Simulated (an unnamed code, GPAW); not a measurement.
**STM contrast on Zr2NOS MXene bilayer, AA**

What would a tunnelling microscope show on Zr2NOS MXene bilayer, AA?

Program: GPAW 26.7.0 and the unnamed code. Level of theory: unnamed-code plane waves; layer without images along its normal, relaxation of atoms and in-plane cell, with D3(BJ) dispersion; PAW set soft_1, in the first sound run; inputs show where later runs differ. Results are calculated unless marked as measured.

## 1. Set-up

The cell holds 10 atoms: 2 S, 4 Zr, 2 N and 2 O. Cell: a = 3.217 Å, b = 3.217 Å, c = 28.223 Å, α = 90.0°, β = 90.0°, γ = 120.0°. Regions: layer 1: Zr2NOS MXene, 5 atoms (1 S, 2 Zr, 1 N and 1 O); layer 2: Zr2NOS MXene, 5 atoms (1 S, 2 Zr, 1 N and 1 O). Vacuum lies along c.

## 2. Relaxing the atoms

The atoms are relaxed first, since the surface dipole, and with it the work function, follows the positions of the outer layers.

input.yaml reads:

```yaml
crystal:
  lattice:
    - [3.2175, 0.0, 0.0]
    - [-1.60875, 2.7864367367, 0.0]
    - [0.0, 0.0, 28.2230520913]
  atoms:
    - { symbol: S, position: [0.3333333333, 0.6666666667, 0.248024203] }
    - { symbol: Zr, position: [0.6666666667, 0.3333333333, 0.3137394537], spin: 1.0 }
    - { symbol: "N", position: [0.0, 0.0, 0.358721824] }
    - { symbol: Zr, position: [0.3333333333, 0.6666666667, 0.4037041943], spin: 1.0 }
    - { symbol: O, position: [0.6666666667, 0.3333333333, 0.4477377572] }
    - { symbol: S, position: [0.3333333333, 0.6666666667, 0.5522622428] }
    - { symbol: Zr, position: [0.6666666667, 0.3333333333, 0.6179774936], spin: -1.0 }
    - { symbol: "N", position: [0.0, 0.0, 0.6629598639] }
    - { symbol: Zr, position: [0.3333333333, 0.6666666667, 0.707942234], spin: -1.0 }
    - { symbol: O, position: [0.6666666667, 0.3333333333, 0.751975797] }
  periodic: [true, true, false]
magnetization:
  spin_polarized: true
kpoints:
  mp_grid: { grid: [12, 12, 1] }
hamiltonian:
  xc: pbe
  dispersion: d3bj
  pseudopotentials: { kind: paw, paw: { folder: soft_1 } }
scf:
  occupations: { method: fermi_dirac, width: 0.05 }
relax:
  f_tol: 0.01
  max_steps: 90
  cell: {}
```

Run with:

```sh
$ dft run input.yaml --threads 4 --pin off --max-ram 8192MiB --backend cpu --events-out ev --progress --plain --runs-dir out
```

Numbers of over 12 decimals in the logs are rounded to 6 here.

What it wrote:

```text
Warning: crystal.periodic: the lattice vector that does not repeat stood 0.000° off the slab's normal, 28.223 Å along it as the deck builds it. The run solves the slab on a vector along the normal, 52.246 Å long, with every atom where it was (on the deck's vector they left 14.00 Å outside them, and the widest stretch free of ions among them is 2.95 Å). A fractional position that the run reports is one of the run's ce [...]
crystal.periodic: the lattice vector that does not repeat stood 0.000° off the slab's normal, 28.223 Å along it as the deck builds it. The run solves the slab on a vector along the normal, 52.246 Å long, with every atom where it was (on the deck's vector they left 14.00 Å outside them, and the widest stretch free of ions among them is 2.95 Å). A fractional position that the run reports is one of the run's cell, which [...]
Engine: dft, aarch64-unknown-linux-gnu
Pseudopotentials: kind: paw
Pseudopotential: S, paw, valence charge 6, recommended cutoff 420 eV (normal), soft_1/S.paw
Pseudopotential: Zr, paw, valence charge 12, recommended cutoff 420 eV (normal), soft_1/Zr.paw
Pseudopotential: N, paw, valence charge 5, recommended cutoff 420 eV (normal), soft_1/N.paw
Pseudopotential: O, paw, valence charge 6, recommended cutoff 420 eV (normal), soft_1/O.paw
Functional definition: PBE
  parameter kappa = 0.804
  parameter beta = 0.066725
  exchange = pbe_x(kappa = kappa, mu = beta*pi^2/3)
  correlation = pbe_c(beta = beta)
Crystal: 10 atoms, lattice volume = 468.405 Å³
Basis set: ecut = 420 eV, 9307 PW (Γ), exchange–correlation on 48×48×720 points (8 copies of the dense FFT grid, shifted against one another)
Bands: 53, of which v1, the nominal top of the filled ones, is band 41 counted from 1 (40 counted from 0)
Symmetry: 6 space group operations
Space group: P3m1 (ITA 156), of the structure as read, at distance tolerance 7.8e-5 Å
Magnetic group: BNS 156.49 (UNI 1279), of the structure as read, at distance tolerance 7.8e-5 Å
k-points: 19 of 144 (time reversal used)
Non-local potential: S, projectors of the file, l = 0: 2, l = 1: 2, l = 2: 1
Non-local potential: Zr, projectors of the file, l = 0: 3, l = 1: 2, l = 2: 2, l = 3: 1
Non-local potential: N, projectors of the file, l = 0: 2, l = 1: 2, l = 2: 1
Non-local potential: O, projectors of the file, l = 0: 2, l = 1: 2, l = 2: 1
PAW form: soft (Blöchl's): semilocal exchange-correlation on the pseudo side does not see the compensation charge
PAW one-centre angular grid: S, 110 points (default); XC on 64 Gauss nodes
PAW one-centre angular grid: Zr, 590 points (default); XC on 64 Gauss nodes
PAW one-centre angular grid: N, 110 points (default); XC on 64 Gauss nodes
PAW one-centre angular grid: O, 110 points (default); XC on 64 Gauss nodes
Initial density: superposition of atomic densities (neutral atoms: chi_scale 0, normalization atom)
Starting moments: Σ|m| = 4 μB on 4 of 10 sites
Starting magnetic order: compensated ferrimagnet; no operation exchanges its spin sublattices
Initial wavefunctions: pseudopotential atomic-orbital guess
Functional: x = pbe(κ = 0.804, μ = 0.219515), c = pbe(β = 0.066725)
SCF iter   1: F=—  HF=-20466.182801 eV  |F-HF|=—  |Δ(HF+E_count)|=         —  Δρ=3.72e-2 (↑3.72e-2 ↓3.72e-2)  dr2=3.79e1  dr2_m=3.32e-1  M=0.006 μB ∫|m|=1.468 μB  β_m=0.30  ethr=3.10e-3  ⟨swp⟩=12.7  Hψ=14177  notcnv=0  defer=58
Mixer restart at iter 1: flushing history
preconditioner: auto → LDOS  [metal: Δε(μ)=0.032 eV  Ē_g=10.322 eV  σ=0.050 eV  W_gap=0.16  n_scr=32 (ndim 8)  ℏωp=12.1 eV  f_vac=0.663  D(μ)=4.62/eV (n_scr^D=22)]
spin=Collinear: LDOS preconditioning applied to the charge; magnetization (m = ρ↑ − ρ↓) channel mixes plain (no charge-response kernel on spin).
SCF iter   2: F=—  HF=-20460.356661 eV  |F-HF|=—  |Δ(HF+E_count)|=    5.83e0  Δρ=1.84e-2 (↑1.84e-2 ↓1.83e-2)  dr2=1.03e1  dr2_m=1.90e-1  M=-0.001 μB ∫|m|=1.232 μB  β_m=0.44  ethr=3.10e-3  ⟨swp⟩=4.7  Hψ=4408  notcnv=0  defer=179
SCF iter   3: F=—  HF=-20458.722477 eV  |F-HF|=—  |Δ(HF+E_count)|=    1.63e0  Δρ=5.85e-3 (↑5.84e-3 ↓5.85e-3)  dr2=2.51e-1  dr2_m=4.01e-2  M=0.006 μB ∫|m|=0.795 μB  β_m=0.60  ethr=3.10e-3  ⟨swp⟩=5.0  Hψ=5099  notcnv=0  defer=161
SCF iter   4: F=—  HF=-20458.914503 eV  |F-HF|=—  |Δ(HF+E_count)|=         —  Δρ=2.34e-3 (↑2.32e-3 ↓2.34e-3)  dr2=4.98e-2  dr2_m=1.45e-2  M=0.010 μB ∫|m|=0.301 μB  β_m=0.60  ethr=3.06e-4  ⟨swp⟩=3.5  Hψ=4914  notcnv=0  defer=162
SCF iter   5: F=—  HF=-20458.922015 eV  |F-HF|=—  |Δ(HF+E_count)|=   7.51e-3  Δρ=1.21e-3 (↑1.21e-3 ↓1.20e-3)  dr2=1.04e-2  dr2_m=4.48e-3  M=0.007 μB ∫|m|=0.190 μB  β_m=0.80  ethr=6.08e-5  ⟨swp⟩=3.2  Hψ=3678  notcnv=0  defer=162
SCF iter   6: F=—  HF=-20458.927692 eV  |F-HF|=—  |Δ(HF+E_count)|=   5.68e-3  Δρ=4.72e-4 (↑4.56e-4 ↓4.72e-4)  dr2=3.16e-3  dr2_m=5.99e-4  M=0.003 μB ∫|m|=0.077 μB  β_m=0.74  ethr=1.26e-5  ⟨swp⟩=3.2  Hψ=4494  notcnv=0  defer=162
SCF iter   7: F=—  HF=-20458.928271 eV  |F-HF|=—  |Δ(HF+E_count)|=   5.78e-4  Δρ=1.37e-4 (↑1.37e-4 ↓1.33e-4)  dr2=5.32e-5  dr2_m=7.27e-5  M=0.002 μB ∫|m|=0.030 μB  β_m=0.82  ethr=3.86e-6  ⟨swp⟩=3.2  Hψ=3882  notcnv=0  defer=162
SCF iter   8: F=—  HF=-20458.928410 eV  |F-HF|=—  |Δ(HF+E_count)|=   1.39e-4  Δρ=4.09e-5 (↑4.07e-5 ↓4.09e-5)  dr2=7.80e-6  dr2_m=5.67e-6  M=0.001 μB ∫|m|=0.008 μB  β_m=0.88  ethr=6.48e-8  ⟨swp⟩=4.0  Hψ=5283  notcnv=0  defer=162
SCF iter   9: F=—  HF=-20458.928422 eV  |F-HF|=—  |Δ(HF+E_count)|=   1.23e-5  Δρ=1.22e-5 (↑1.10e-5 ↓1.22e-5)  dr2=1.61e-6  dr2_m=2.80e-7  M=0.000 μB ∫|m|=0.001 μB  β_m=0.85  ethr=9.51e-9  ⟨swp⟩=3.2  Hψ=4481  notcnv=0  defer=162
SCF iter  10: F=—  HF=-20458.928422 eV  |F-HF|=—  |Δ(HF+E_count)|=   5.16e-7  Δρ=3.33e-6 (↑3.33e-6 ↓2.84e-6)  dr2=1.15e-7  dr2_m=2.51e-8  M=0.000 μB ∫|m|=0.000 μB  β_m=0.89  ethr=1.96e-9  ⟨swp⟩=3.4  Hψ=4537  notcnv=0  defer=162
SCF iter  11: F=—  HF=-20458.928423 eV  |F-HF|=—  |Δ(HF+E_count)|=   1.36e-7  Δρ=1.34e-6 (↑1.04e-6 ↓1.34e-6)  dr2=3.04e-8  dr2_m=2.69e-9  M=0.000 μB ∫|m|=0.000 μB  β_m=0.81  ethr=1.40e-10  ⟨swp⟩=3.4  Hψ=4700  notcnv=0  defer=162
SCF iter  12: F=—  HF=-20458.928423 eV  |F-HF|=—  |Δ(HF+E_count)|=   5.49e-9  Δρ=4.32e-7 (↑3.88e-7 ↓4.32e-7)  dr2=1.31e-9  dr2_m=5.60e-10  M=0.000 μB ∫|m|=0.000 μB  β_m=0.83  ethr=3.71e-11  ⟨swp⟩=3.0  Hψ=4136  notcnv=0  defer=162
SCF iter  13: F=-20458.928423 eV  HF=-20458.928423 eV  |F-HF|=2.57e-9  |Δ(HF+E_count)|=   1.45e-8  Δρ=1.51e-7 (↑1.37e-7 ↓1.51e-7)  dr2=1.54e-10  dr2_m=6.57e-11  M=0.000 μB ∫|m|=0.000 μB  ethr=1.60e-12  ⟨swp⟩=1.4  Hψ=7308  notcnv=0
[...]
iter 1 solved again at ethr=2.73e-7 eV; its pass at ethr=3.10e-3 eV (dr2=2.24e-4 eV) is discarded
SCF iter   1: F=—  HF=-20460.843138 eV  |F-HF|=—  |Δ(HF+E_count)|=         —  Δρ=4.62e-6 (↑4.62e-6 ↓4.62e-6)  dr2=2.24e-8  dr2_m=1.63e-11  M=0.000 μB ∫|m|=0.000 μB  β_m=0.65  ethr=2.73e-7  ⟨swp⟩=6.8  Hψ=24116  notcnv=0
eigensolver tolerance schedule: the retry pair's looser diagonalisation over-reported the residual by 9982.31 of it (diagonalisation noise at 7.19 of the residual, at the tolerance the schedule requests for it); recorded, not acted on — ethr = c·dr2/N_el stays at c = 1.0e-1
preconditioner: auto → Resta (q_TF=auto, 2.017 Å⁻¹)  ε∞=2.6  [insulator: Δε(μ)=0.116 eV  Ē_g=9.265 eV  σ=0.050 eV  W_gap=0.51  n_scr=32 (ndim 8)  ℏωp=11.7 eV  f_vac=0.699  D(μ)=2.76/eV (n_scr^D=16)  ε∞_Penn≈2.6  vacuum switching on, ρ_ref=6.2e-3 e/Å³]
spin=Collinear: Resta preconditioning applied to the charge; magnetization (m = ρ↑ − ρ↓) channel mixes plain (no charge-response kernel on spin).
SCF iter   2: F=—  HF=-20460.843055 eV  |F-HF|=—  |Δ(HF+E_count)|=   8.31e-5  Δρ=1.76e-6 (↑1.76e-6 ↓1.76e-6)  dr2=1.79e-7  dr2_m=5.72e-12  M=0.000 μB ∫|m|=0.000 μB  β_m=0.30  ethr=2.73e-11  ⟨swp⟩=6.5  Hψ=8432  notcnv=0
SCF iter   3: F=—  HF=-20460.843031 eV  |F-HF|=—  |Δ(HF+E_count)|=   2.37e-5  Δρ=2.36e-6 (↑2.36e-6 ↓2.36e-6)  dr2=5.25e-7  dr2_m=7.22e-12  M=0.000 μB ∫|m|=0.000 μB  β_m=0.19  ethr=2.73e-11  ⟨swp⟩=3.1  Hψ=3158  notcnv=0  recentre
SCF iter   4: F=—  HF=-20460.843055 eV  |F-HF|=—  |Δ(HF+E_count)|=   2.40e-5  Δρ=1.61e-6 (↑1.61e-6 ↓1.61e-6)  dr2=8.56e-9  dr2_m=4.92e-12  M=0.000 μB ∫|m|=0.000 μB  β_m=0.30  ethr=2.73e-11  ⟨swp⟩=2.7  Hψ=2711  notcnv=0
SCF iter   5: F=—  HF=-20460.843092 eV  |F-HF|=—  |Δ(HF+E_count)|=   3.65e-5  Δρ=2.04e-7 (↑2.04e-7 ↓2.04e-7)  dr2=4.49e-10  dr2_m=1.10e-12  M=0.000 μB ∫|m|=0.000 μB  β_m=0.30  ethr=1.04e-11  ⟨swp⟩=3.8  Hψ=3577  notcnv=0
SCF iter   6: F=—  HF=-20460.843092 eV  |F-HF|=—  |Δ(HF+E_count)|=   7.32e-7  Δρ=6.27e-8 (↑6.12e-8 ↓6.27e-8)  dr2=1.45e-10  dr2_m=7.05e-13  M=0.000 μB ∫|m|=0.000 μB  β_m=0.47  ethr=1.00e-12  ⟨swp⟩=4.1  Hψ=4361  notcnv=0
SCF iter   7: F=—  HF=-20460.843093 eV  |F-HF|=—  |Δ(HF+E_count)|=   1.49e-7  Δρ=2.91e-8 (↑2.91e-8 ↓2.58e-8)  dr2=9.45e-11  dr2_m=2.30e-13  M=0.000 μB ∫|m|=0.000 μB  β_m=0.40  ethr=1.00e-12  ⟨swp⟩=2.0  Hψ=2327  notcnv=0
SCF iter   8: F=—  HF=-20460.843093 eV  |F-HF|=—  |Δ(HF+E_count)|=   3.15e-8  Δρ=2.07e-8 (↑2.07e-8 ↓2.00e-8)  dr2=6.48e-11  dr2_m=7.53e-14  M=0.000 μB ∫|m|=0.000 μB  β_m=0.42  ethr=1.00e-12  ⟨swp⟩=1.4  Hψ=2086  notcnv=0
SCF iter   9: F=—  HF=-20460.843093 eV  |F-HF|=—  |Δ(HF+E_count)|=   3.73e-9  Δρ=1.41e-8 (↑1.40e-8 ↓1.41e-8)  dr2=1.90e-11  dr2_m=3.80e-14  M=0.000 μB ∫|m|=0.000 μB  β_m=0.52  ethr=1.00e-12  ⟨swp⟩=1.1  Hψ=2051  notcnv=0
SCF iter  10: F=-20460.843093 eV  HF=-20460.843093 eV  |F-HF|=1.19e-8  |Δ(HF+E_count)|=   5.38e-9  Δρ=1.13e-8 (↑1.11e-8 ↓1.13e-8)  dr2=1.45e-11  dr2_m=2.09e-14  M=0.000 μB ∫|m|=0.000 μB  ethr=1.00e-12  ⟨swp⟩=8.8  Hψ=10763  notcnv=0
the starting moments were not kept: the SCF closed with an absolute magnetisation of 4.7e-7 μB, where they sum to 4 μB in size (4 sites). That is at most 0.1 of that sum. Measured as dr2_m measures the in/out step, that magnetisation stands 1.1e-14 eV from none, at or under the dr2_threshold of 1.7e-11 eV: it is no larger than a step whose dr2_m would equal this threshold.
SCF 15 converged in 10 iterations: F = -20460.843093 eV  dr2 = 1.45e-11
relax step  15: F+E_penalty+E_count = -20460.84309262 eV  Δ(F+E_penalty+E_count) = -1.742e-4 eV  max|allowed force component| = 2.485e-3 eV/Å  Δτ_max = 0.0000 Å  P = +0.018 N/m  Ω = 502.330 Å³  fix = [c, alpha, beta]  reactions: c +0.000 N/m  stress off target by 1.82e-2 N/m on what of the cell is left free  SCF on the basis re-selected at this cell (its energy is not comparable with the rows above)  (10 SCF iters)
basis re-selected at this cell: Δ(F+E_penalty+E_count) = -1.742e-4 eV, ΔP = +0.001 N/m vs the last step (what re-selecting the basis moved, of the pressure what is left beyond the Pulay correction that the steps carried, after the strain that the cell walked since its last selection, with what the two solves' SCF thresholds leave and, on support functions, any second-order correction that the steps lacked; it is no m [...]
SCF converged after 10 iterations
Magnetization: 0.0000 μB (41.0000 up, 41.0000 down)
Absolute magnetization: 0.0000 μB (∫|ρ↑−ρ↓|, with the PAW one-centre terms)
Spin contamination: 0.0000 ħ² per cell (⟨S²⟩ above its minimum at these occupations)
Per-site moments (μB) at R_I (Å): [(9.276121276797811e-9, 1.031477), (-2.6835883088715626e-8, 0.970230), (4.7328583400923566e-8, 0.966129), (-1.568265390079075e-8, 0.858844), (6.172450857711456e-9, 0.858844), (-8.081106246255113e-9, 1.035173), (4.121733982074428e-8, 0.969110), (-5.345808879403764e-8, 0.954521), (2.46929210363985e-8, 0.882381), (-3.5477229215995597e-9, 0.882381)]
Free energy (F): -20460.843093 eV
Harris-Foulkes:  -20460.843093 eV  (|F-HF|=1.19e-8)
Internal energy: -20460.819759 eV  (E = F + TS)
E sigma→0 (E₀):  -20460.831426 eV
Entropy (-TS):   -0.023334 eV (-2.333 meV/atom)
Fermi energy:    -5.135291 eV
--- Per-component energies (eV) ---
  E_band       = -1823.496260
  E_kinetic    = 2077.902063
  E_local      = -528824.663125  (includes V_loc(G=0)·N_el)
  E_nonlocal   = 535.552860
  E_hartree    = 263074.116450
  E_xc         = -1066.145198
  E_vxc        = -1239.841171  (∫ρ·V_xc dr)
  E_paw        = -13651.541356  (= ΣΔE_a)
  E_vpaw       = -520.682863  (= ΣTr[D̂ρ^β])
  E_aug_tail   = 0.003156  (compensation charges beyond the density's cutoff)
  E_ewald      = 257397.073851
  E_disp       = -3.118460  (pairwise vdW)
  E_smearing   = -0.023334  (= −TS)
  E_closure    = 0.000000  (closes the sum)
  Σ components = -20460.843093   (vs F -20460.843093, Δ=0.00e0)
--- Forces (eV/Å), atoms counted from 1 ---
  atom   1  S      0.00000000     0.00000000     0.00076472
  atom   2  Zr     0.00000000    -0.00000000     0.00019147
  atom   3  N      0.00000000    -0.00000000     0.00049808
  atom   4  Zr     0.00000000    -0.00000000     0.00103108
  atom   5  O      0.00000000    -0.00000000    -0.00100215
  atom   6  S      0.00000000     0.00000000    -0.00037005
  atom   7  Zr     0.00000000    -0.00000000     0.00144089
  atom   8  N      0.00000000    -0.00000000    -0.00248529
  atom   9  Zr     0.00000000     0.00000000     0.00038201
  atom  10  O      0.00000000    -0.00000000    -0.00045020
  max |Σ_I F_I| component: 5.54e-7 eV/Å
--- 2D stress c σ (N/m, compression-positive) ---
        0.018224       0.000000       0.000000
        0.000000       0.018224      -0.000000
        0.000000      -0.000000       0.000000
  P = ½ c Tr σ = 0.0182 N/m
--- Relaxed structure (13 steps of the walk, 12 accepted, 2 SCFs on fresh bases) ---
  F+E_penalty+E_count = -20460.84309262 eV   max|allowed force component| = 2.485e-3 eV/Å   (the final SCF, on the basis selected at the relaxed cell)
  cell:  # Å, volume = 502.3301 Å³
    - [3.331980, 0, 0]
    - [-1.665990, 2.885579, 0]
    - [0, 0, 52.246104]
  atoms:
    - { symbol: S, position: [0.333333, 0.666667, 0.148944] }
    - { symbol: Zr, position: [0.666667, 0.333333, 0.179521] }
    - { symbol: N, position: [0, 0, 0.205424] }
    - { symbol: Zr, position: [0.333333, 0.666667, 0.230995] }
    - { symbol: O, position: [0.666667, 0.333333, 0.246238] }
    - { symbol: S, position: [0.333333, 0.666667, 0.291407] }
    - { symbol: Zr, position: [0.666667, 0.333333, 0.322252] }
    - { symbol: N, position: [0, 0, 0.348065] }
    - { symbol: Zr, position: [0.333333, 0.666667, 0.372679] }
    - { symbol: O, position: [0.666667, 0.333333, 0.390584] }
```

Elapsed: 8.7 min, on 4 threads of Arm Neoverse V1, shared host; peak memory 1.4 GiB.

Relaxation path:

```
step  energy less that of the first step (eV)  largest force component (eV/Å)  volume (Å³)
   1                                   0.0000                          4.3073       468.41
   2                                  -1.5892                          1.7304       484.29
   3                                  -1.5899                          0.9653       510.98
   4                                  -1.7562                          0.4021       498.11
   5                                  -1.7797                          0.2635       497.55
   6                                  -1.8432                          0.2079       496.89
   7                                  -1.8829                          0.3451       497.36
   8                                  -1.8944                          0.2033       500.76
   9                                  -1.8832                          0.4761       500.80
  10                                  -1.8976                          0.0245       501.55
  11                                  -1.8976                          0.0109       501.76
  12                                  -1.8976                          0.0008       501.70
 13*                                  -1.9145                          0.0011       501.70
  14                                  -1.9145                          0.0025       502.33
 15*                                  -1.9147                          0.0025       502.33
```

Relaxation steps marked * repeat the geometry before them on a plane-wave basis chosen anew for their cell, so energy and pressure can jump there. Relaxation step 9 was tried and not accepted.

Forces are held to the 6 operations that the run works with; a distortion that breaks them can't arise in this run.

```
cell as run  before  after  change
      a (Å)   3.217  3.332  +3.6 %
      b (Å)   3.217  3.332  +3.6 %
```

The atoms that moved most (Å, along periodic axes as changes of fractional coordinates times the final cell, across vacuum about the mean position):

```
atom     dx     dy      dz  length
 O10  0.000  0.000  -0.817   0.817
  S1  0.000  0.000   0.782   0.782
 Zr4  0.000  0.000   0.675   0.675
  N3  0.000  0.000   0.608   0.608
 Zr7  0.000  0.000  -0.605   0.605
  N8  0.000  0.000  -0.526   0.526
 Zr2  0.000  0.000   0.525   0.525
 Zr9  0.000  0.000  -0.509   0.509
```

This step gave:

```
free energy         : -20460.8431 eV
smearing term TS    : 0.02333 eV
symmetry operations : 6
```

The relaxation lowered the energy of the cell by 1.91 eV.

(Continued in part 2 of 3.)

[Logs are printed without paths, hosts, clocks, repeated set-up lines and the standing remarks that a program may print on its own settings, such as how far it seeks lower states.]

[Hosts, paths, dates, database ids (printed as entryN), source tags and the programs' standing remarks are cut or masked in the printed files.]
